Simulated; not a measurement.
Records of electronic-structure calculations.

1T-PtSe2 bilayer (AA) in a perpendicular field. The cell holds 6 atoms: 4 Se and 2 Pt. Its edges and angles: a = 3.735 Å, b = 3.735 Å, c = 25.581 Å, α = 90.0°, β = 90.0°, γ = 120.0°. Regions: layer 1: 1T-PtSe2, 3 atoms (2 Se and 1 Pt); layer 2: 1T-PtSe2, 3 atoms (2 Se and 1 Pt). Vacuum lies along c. The calculation used plane-wave DFT, PBE-D3(BJ), built-in PAW (and 1 further level or step), with cutoff 420 eV, 12×12×1 k-mesh, smearing width 0.02585 eV, 2 layers, stack 1T-PtSe2 bilayer (AA), PAW set soft 2 in one of its runs. The gap without field is 0.223 eV. The ionisation energy, upper face is 4.78 eV and the electron affinity, upper face is 4.56 eV. The equivalent conductor thickness, atoms held is 9.68 Å. It took 6 runs, 4.1 min in all on 4 threads of Intel Xeon at 2.70GHz, shared host (the runs of this entry). The induced dipole equals that of a perfect conductor 9.68 Å thick, while the outer atoms lie 7.58 Å apart; an out-of-plane ε follows only once a thickness t is chosen, by 1 − 1/ε = 9.68 Å / t. The gap stays within 0.01 eV of 0.22 eV over the fields run, up to 0.3 V/Å in size. The program's warnings: xc potential rough in thin density. Semilocal functionals give gaps that are too small, and excitons are not included. Spin-orbit coupling is left out, which matters for the bands of elements this heavy.

[Hosts, paths, dates, database ids (printed as entryN), source tags and the programs' standing remarks are cut or masked in the printed files.]

[Maps of the electrostatic potential energy from the program leave out the sawtooth potential of an applied field or a dipole correction, so their vacuum need not be flat; planar profiles and work functions include it.]
